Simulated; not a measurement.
# ZrC/GaN/ZrN: conductance against the thickness of the layer, part 2 of 6

Wanted: T(E), the conductance and its decay constant for ZrC/GaN/ZrN. The lower electrode is ZrC rock salt(111), the upper one ZrN rock salt(111); the barrier is GaN wurtzite(0001) (whole bilayers). In the first transport cell, after relaxation, the nearest pair of electrode and barrier is Zr–N at 2.65 Å, at a slant, at the lower face and Zr–N at 2.97 Å, along the normal, at the upper one. All share a net of side 3.33 Å, which strains the lower electrode by +0.0 %, the upper one by +2.4 % and the barrier by +3.4 %, against typed lattice constants near PBE's. The first steps treat the bulk electrodes alone.

PBE DFT, plane waves, PAW files (the session's first sound run).

So far. Step 2 (The strained electrode, electrode ZrC rock salt(111)): Little changed from the start: no atom moved by 0.005 Å and no cell edge by 0.1 %.

## (4) Relaxing the interfaces

System of this step: ZrC/GaN/ZrN. The cell holds 16 atoms: 2 C, 4 Zr, 6 N and 4 Ga. Cell: a = 3.330 Å, b = 3.330 Å, c = 36.241 Å, α = 90.0°, β = 90.0°, γ = 120.0°. Vacuum lies along c.

The starting distances are typed guesses, too rough for a quantity that is exponential in distance. A short slab in vacuum serves: only the barrier and the layers next to it are taken over, and later cells can add or drop layers in the barrier's middle. The dipole correction removes the field that unlike faces would set up across the vacuum.

Input file input.yaml:

```yaml
crystal:
  lattice:
    - [3.33, 0.0, 0.0]
    - [-1.665, 2.8838645946, 0.0]
    - [0.0, 0.0, 36.2405736975]
  atoms:
    - { symbol: C, position: [0.0, 0.0, 0.2207470573] }
    - { symbol: Zr, position: [0.33333333, 0.66666667, 0.2582684015] }
    - { symbol: C, position: [0.66666667, 0.33333333, 0.2957897456] }
    - { symbol: Zr, position: [0.0, 0.0, 0.3333110898] }
    - { symbol: "N", position: [0.33333333, 0.66666667, 0.3778365838] }
    - { symbol: Ga, position: [0.66666667, 0.33333333, 0.3951957893] }
    - { symbol: "N", position: [0.66666667, 0.33333333, 0.4484024597] }
    - { symbol: Ga, position: [0.33333333, 0.66666667, 0.4657616652] }
    - { symbol: "N", position: [0.33333333, 0.66666667, 0.5189683356] }
    - { symbol: Ga, position: [0.66666667, 0.33333333, 0.5363275411] }
    - { symbol: "N", position: [0.66666667, 0.33333333, 0.5895342115] }
    - { symbol: Ga, position: [0.33333333, 0.66666667, 0.606893417] }
    - { symbol: Zr, position: [0.66666667, 0.33333333, 0.6711575688] }
    - { symbol: "N", position: [0.0, 0.0, 0.7071893601] }
    - { symbol: Zr, position: [0.33333333, 0.66666667, 0.7432211514] }
    - { symbol: "N", position: [0.66666667, 0.33333333, 0.7792529427] }
kpoints:
  mp_grid: { grid: [8, 8, 1] }
scf:
  occupations: { method: fermi_dirac, width: 0.1 }
  max_iter: 150
hamiltonian:
  xc: pbe
efield:
  axis: 3
  dipole_correction: true
relax:
  f_tol: 0.04
  max_steps: 60
output:
  forces: true
```

Launch:

```bash
$ dft run input.yaml --threads 4 --pin off --max-ram 10240MiB --backend cpu --events-out ev --progress --plain --runs-dir out
```

Numbers of over 12 decimals in the logs are rounded to 6 here.

Log:

```text
[...]
Crystal: 16 atoms, lattice volume = 348.028 Å³
Basis set: ecut = 420 eV, 6901 PW (Γ), exchange–correlation on 48×48×486 points (8 copies of the dense FFT grid, shifted against one another)
Bands: 85, of which v1, the nominal top of the filled ones, is band 69 counted from 1 (68 counted from 0)
Symmetry: 6 space group operations
[...]
k-points: 10 of 64 (time reversal used)
[...]
SCF iter   1: F=—  HF=-34677.911716 eV  |F-HF|=—  |Δ(HF+E_count)|=         —  Δρ=9.90e-3  dr2=6.19e0  ethr=1.77e-3  p=-0.031 e·Å  D=-1.63e-2 V/Å  ΔV_dip=0.59 eV  dr2_dipole=1.97e0  V_vac-E_F(+/−)=7.68/7.10 eV  ⟨swp⟩=7.8  Hψ=3906  notcnv=0  defer=13
efield: sawtooth ramp at fractional position 0.9500 (placed from the atoms, in the widest stretch of the axis that holds none; the zero of the levels goes with the place), width 0.1000; the density the first Hamiltonian is built on has a dipole p = -0.031 e·Å; the dipole correction subtracts the counter field D = -1.63e-2 V/Å, which shifts the + side's vacuum level by +0.59 eV against the − side's; the planar-averaged density in the ramp window peaks in size at 7.8e-5 e/Å³
[...]
SCF iter   2: F=—  HF=-34677.793030 eV  |F-HF|=—  |Δ(HF+E_count)|=   1.19e-1  Δρ=8.74e-3  dr2=5.36e0  ethr=1.77e-3  p=-0.052 e·Å  D=-2.72e-2 V/Å  ΔV_dip=0.99 eV  dr2_dipole=6.22e0  V_vac-E_F(+/−)=7.81/6.82 eV  ⟨swp⟩=2.4  Hψ=1076  notcnv=0  defer=25
[...]
SCF iter   9: F=-34677.765502 eV  HF=-34677.765505 eV  |F-HF|=3.76e-6  |Δ(HF+E_count)|=   1.22e-7  Δρ=2.30e-5  dr2=3.42e-6  ethr=2.90e-8  p=-0.058 e·Å  D=-3.03e-2 V/Å  ΔV_dip=1.10 eV  dr2_dipole=1.31e-6  V_vac-E_F(+/−)=7.89/6.79 eV  ⟨swp⟩=4.3  Hψ=2766  notcnv=0
SCF 1 converged in 9 iterations: F = -34677.765502 eV  dr2 = 3.42e-6
[...]
relax step   1: F+E_penalty+E_count = -34677.76550168 eV  Δ(F+E_penalty+E_count) = +0.000e0 eV  max|allowed force component| = 5.373e0 eV/Å  Δτ_max = 0.0000 Å  (9 SCF iters, dr2 threshold 4.00e-5 eV, accepted)
[...]
SCF iter   1: F=—  HF=-34680.065412 eV  |F-HF|=—  |Δ(HF+E_count)|=         —  Δρ=2.38e-2  dr2=3.24e1  ethr=3.10e-3  p=-0.058 e·Å  D=-3.03e-2 V/Å  ΔV_dip=1.10 eV  dr2_dipole=2.35e1  V_vac-E_F(+/−)=8.07/6.97 eV  ⟨swp⟩=5.7  Hψ=2326  notcnv=0  defer=9
efield: sawtooth ramp at fractional position 0.9500 (handed on by an earlier solve), width 0.1000; the density the first Hamiltonian is built on has a dipole p = -0.058 e·Å; the dipole correction subtracts the counter field D = -3.03e-2 V/Å, which shifts the + side's vacuum level by +1.10 eV against the − side's; the planar-averaged density in the ramp window peaks in size at 2.5e-7 e/Å³
[...]
SCF iter   2: F=—  HF=-34679.893978 eV  |F-HF|=—  |Δ(HF+E_count)|=   1.71e-1  Δρ=1.91e-2  dr2=1.00e1  ethr=3.10e-3  p=0.047 e·Å  D=2.45e-2 V/Å  ΔV_dip=-0.89 eV  dr2_dipole=8.09e0  V_vac-E_F(+/−)=6.18/7.06 eV  ⟨swp⟩=3.1  Hψ=1506  notcnv=0  defer=34
[...]
SCF iter   9: F=-34679.540092 eV  HF=-34679.540104 eV  |F-HF|=1.18e-5  |Δ(HF+E_count)|=   5.57e-6  Δρ=5.01e-5  dr2=1.53e-5  ethr=4.54e-8  p=-0.012 e·Å  D=-6.26e-3 V/Å  ΔV_dip=0.23 eV  dr2_dipole=2.40e-6  V_vac-E_F(+/−)=7.09/6.86 eV  ⟨swp⟩=4.0  Hψ=2552  notcnv=0
SCF 2 converged in 9 iterations: F = -34679.540092 eV  dr2 = 1.53e-5
relax step   2: F+E_penalty+E_count = -34679.54009223 eV  Δ(F+E_penalty+E_count) = -1.775e0 eV  max|allowed force component| = 2.286e0 eV/Å  Δτ_max = 0.1948 Å  (9 SCF iters, dr2 threshold 1.00e-4 eV, accepted)
SCF iter   1: F=—  HF=-34681.321601 eV  |F-HF|=—  |Δ(HF+E_count)|=         —  Δρ=2.74e-2  dr2=5.12e1  ethr=3.10e-3  p=-0.012 e·Å  D=-6.26e-3 V/Å  ΔV_dip=0.23 eV  dr2_dipole=5.16e1  V_vac-E_F(+/−)=7.35/7.12 eV  ⟨swp⟩=5.8  Hψ=2430  notcnv=0  defer=19
[...]
SCF iter  12: F=-34680.274278 eV  HF=-34680.274288 eV  |F-HF|=1.01e-5  |Δ(HF+E_count)|=   2.31e-6  Δρ=4.84e-5  dr2=1.37e-5  ethr=7.25e-8  p=0.108 e·Å  D=5.62e-2 V/Å  ΔV_dip=-2.04 eV  dr2_dipole=2.61e-6  V_vac-E_F(+/−)=4.56/6.60 eV  ⟨swp⟩=3.6  Hψ=3045  notcnv=0
SCF 3 converged in 12 iterations: F = -34680.274278 eV  dr2 = 1.37e-5
relax step   3: F+E_penalty+E_count = -34680.27427771 eV  Δ(F+E_penalty+E_count) = -7.342e-1 eV  max|allowed force component| = 8.235e-1 eV/Å  Δτ_max = 0.1926 Å  (12 SCF iters, dr2 threshold 1.00e-4 eV, accepted)
[...]
relax step   4: F+E_penalty+E_count = -34680.38083734 eV  Δ(F+E_penalty+E_count) = -1.066e-1 eV  max|allowed force component| = 2.058e-1 eV/Å  Δτ_max = 0.1773 Å  (8 SCF iters, dr2 threshold 8.80e-5 eV, accepted)
[...]
relax step   5: F+E_penalty+E_count = -34680.35631820 eV  Δ(F+E_penalty+E_count) = +2.452e-2 eV  max|allowed force component| = 7.522e-1 eV/Å  Δτ_max = 0.0890 Å  (10 SCF iters, dr2 threshold 2.65e-6 eV, rejected (line search))
[...]
relax step   6: F+E_penalty+E_count = -34680.39475376 eV  Δ(F+E_penalty+E_count) = -1.392e-2 eV  max|allowed force component| = 5.919e-2 eV/Å  Δτ_max = 0.0445 Å  (10 SCF iters, accepted)
SCF iter   1: F=—  HF=-34680.395734 eV  |F-HF|=—  |Δ(HF+E_count)|=         —  Δρ=7.91e-4  dr2=1.76e-2  ethr=1.83e-4  p=0.050 e·Å  D=2.59e-2 V/Å  ΔV_dip=-0.94 eV  dr2_dipole=9.75e-3  V_vac-E_F(+/−)=5.35/6.29 eV  ⟨swp⟩=2.0  Hψ=1195  notcnv=0  defer=19
[...]
SCF iter   9: F=-34680.395182 eV  HF=-34680.395182 eV  |F-HF|=5.15e-9  |Δ(HF+E_count)|=   1.27e-7  Δρ=1.15e-6  dr2=1.03e-8  ethr=7.25e-11  p=0.049 e·Å  D=2.55e-2 V/Å  ΔV_dip=-0.92 eV  dr2_dipole=1.56e-9  V_vac-E_F(+/−)=5.37/6.30 eV  ⟨swp⟩=4.4  Hψ=2940  notcnv=0
SCF 7 converged in 9 iterations: F = -34680.395182 eV  dr2 = 1.03e-8
relax step   7: F+E_penalty+E_count = -34680.39518167 eV  Δ(F+E_penalty+E_count) = -4.279e-4 eV  max|allowed force component| = 3.118e-2 eV/Å  Δτ_max = 0.0108 Å  (9 SCF iters, accepted)
SCF converged after 9 iterations
Free energy (F): -34680.395182 eV
[...]
Internal energy: -34680.197182 eV  (E = F + TS)
E sigma→0 (E₀):  -34680.296182 eV
Entropy (-TS):   -0.198000 eV (-12.375 meV/atom)
Fermi energy:    5.173666 eV
Dipole field:    D = 0.025509 V/Å  (p = 0.049062 e·Å, saw-weighted, corrected)
Work function:   Φ+ = 5.3719 eV   Φ− = 6.2963 eV
Levels:          The Fermi level and band energies are counted from a zero that moves with the ramp; work functions are not
[...]
--- Forces (eV/Å), atoms counted from 1 ---
  atom   1  C     -0.00000000    -0.00000000     0.00177960
  atom   2  Zr     0.00000000     0.00000000    -0.00127366
  atom   3  C     -0.00000000    -0.00000000    -0.00064198
  atom   4  Zr     0.00000000     0.00000000     0.00639287
  atom   5  N     -0.00000000    -0.00000000    -0.03117704
  atom   6  Ga     0.00000000     0.00000000     0.02369856
  atom   7  N      0.00000000     0.00000000     0.00443257
  atom   8  Ga    -0.00000000    -0.00000000    -0.00894928
  atom   9  N     -0.00000000    -0.00000000     0.01344721
  atom  10  Ga     0.00000000     0.00000000    -0.01392394
  atom  11  N      0.00000000     0.00000000     0.00588994
  atom  12  Ga    -0.00000000    -0.00000000    -0.00005907
  atom  13  Zr    -0.00000000    -0.00000000    -0.00375580
  atom  14  N      0.00000000     0.00000000    -0.01194363
  atom  15  Zr    -0.00000000    -0.00000000     0.00841559
  atom  16  N      0.00000000     0.00000000     0.00766066
  max |Σ_I F_I| component: 7.42e-6 eV/Å
--- Relaxed structure (7 steps of the walk, 6 accepted, 0 SCFs on fresh bases) ---
  F+E_penalty+E_count = -34680.39518167 eV   max|allowed force component| = 3.118e-2 eV/Å
  atoms:
    - { symbol: C, position: [-1.5772935568377324e-17, 1.619075245968286e-17, 0.226238] }
    - { symbol: Zr, position: [0.333333, 0.666667, 0.249835] }
    - { symbol: C, position: [0.666667, 0.333333, 0.297110] }
    - { symbol: Zr, position: [-3.2606819016047316e-17, 1.6190752459682605e-17, 0.324869] }
    - { symbol: N, position: [0.333333, 0.666667, 0.375001] }
    - { symbol: Ga, position: [0.666667, 0.333333, 0.395443] }
    - { symbol: N, position: [0.666667, 0.333333, 0.449171] }
    - { symbol: Ga, position: [0.333333, 0.666667, 0.466847] }
    - { symbol: N, position: [0.333333, 0.666667, 0.520686] }
    - { symbol: Ga, position: [0.666667, 0.333333, 0.538407] }
    - { symbol: N, position: [0.666667, 0.333333, 0.592179] }
    - { symbol: Ga, position: [0.333333, 0.666667, 0.611303] }
    - { symbol: Zr, position: [0.666667, 0.333333, 0.674094] }
    - { symbol: N, position: [-2.5110298071501563e-17, 1.619075245968316e-17, 0.704952] }
    - { symbol: Zr, position: [0.333333, 0.666667, 0.750943] }
    - { symbol: N, position: [0.666667, 0.333333, 0.770779] }
```

Wall time 35 s (4 threads of Intel Xeon Platinum 8488C (Sapphire Rapids), shared host); peak memory 1.2 GiB.

Step by step:

| step | energy less that of the first step (eV) | largest force component (eV/Å) |
| --- | --- | --- |
| 1 | 0.0000 | 5.3727 |
| 2 | -1.7746 | 2.2863 |
| 3 | -2.5088 | 0.8235 |
| 4 | -2.6153 | 0.2058 |
| 5 | -2.5908 | 0.7522 |
| 6 | -2.6293 | 0.0592 |
| 7 | -2.6297 | 0.0312 |

Relaxation step 5 was tried and not accepted.

The run keeps the 6 symmetry operations that it works with, so distortions that break them were not tested.

The atoms that moved most (Å):

| atom | dx | dy | dz | length |
| --- | --- | --- | --- | --- |
| N16 | 0.000 | 0.000 | -0.307 | 0.307 |
| Zr4 | 0.000 | 0.000 | -0.306 | 0.306 |
| Zr2 | 0.000 | 0.000 | -0.306 | 0.306 |
| Zr15 | 0.000 | 0.000 | 0.280 | 0.280 |
| C1 | 0.000 | 0.000 | 0.199 | 0.199 |
| Ga12 | 0.000 | 0.000 | 0.160 | 0.160 |
| Zr13 | 0.000 | 0.000 | 0.106 | 0.106 |
| N5 | 0.000 | 0.000 | -0.103 | 0.103 |

Numbers from this step:

```
free energy               : -34680.3952 eV
Fermi energy              : 5.174 eV
work function, upper face : 5.372 eV
work function, lower face : 6.296 eV
dipole along the normal   : 0.04906 e·Å
dipole's counter field    : 0.02551 V/Å
```

The largest force component on a free atom ends at 0.031 eV/Å. The work functions of the outer faces are 6.30 and 5.37 eV.

(Continued in part 3 of 6.)

[Logs are printed without paths, hosts, clocks, repeated set-up lines and the standing remarks that a program may print on its own settings, such as how far it seeks lower states.]

[Hosts, paths, dates, database ids (printed as entryN), source tags and the programs' standing remarks are cut or masked in the printed files.]
